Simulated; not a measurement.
Entries from a set of simulations; values are calculated unless marked as measured.

```xyz
6
Lattice="3.453 0.000 0.000 -1.727 2.991 0.000 0.000 0.000 26.950" Properties=species:S:1:pos:R:3 subject="Stack of 1T-SiSe2 under 1T-TiSSe, upper layer turned by 180° in a perpendicular field" method="plane-wave DFT, PBE-D3(BJ), built-in PAW (and 3 further levels or steps)" program="unnamed code" settings_of_one_run="cutoff 420 eV, 18×18×1 k-mesh, smearing width 0.05 eV, 2 layers, stack of 1T-SiSe2 under 1T-TiSSe, upper layer turned by 180°" cost="10 runs, 13 min in all on 4 threads of Arm Neoverse N1, shared host (the runs of this entry)" notes="The program’s warnings: xc potential rough in thin density. There is no gap over 0.03 eV, with or without the field. The main runs have no spin polarisation; a magnetic state could lie lower and would change these results. Spin-orbit coupling is left out." gap_without_field="none" work_function_upper_face="5.51 eV" step_between_the_vacuum_levels="0.191 eV" equivalent_conductor_thickness_atoms_held="10.6 Å" equivalent_conductor_thickness_atoms_relaxed="10.7 Å"
Se    1.727    0.997    9.000
Si    0.000    0.000   10.442
Se    0.000    1.994   11.881
Se    1.727    0.997   14.988
Ti    0.000    1.994   16.607
S     0.000    0.000   17.950
```

[Logs are printed without paths, hosts, clocks, repeated set-up lines and the standing remarks that a program may print on its own settings, such as how far it seeks lower states.]

[Hosts, paths, dates, database ids (printed as entryN), source tags and the programs' standing remarks are cut or masked in the printed files.]

[Maps of the electrostatic potential energy from the program leave out the sawtooth potential of an applied field or a dipole correction, so their vacuum need not be flat; planar profiles and work functions include it.]
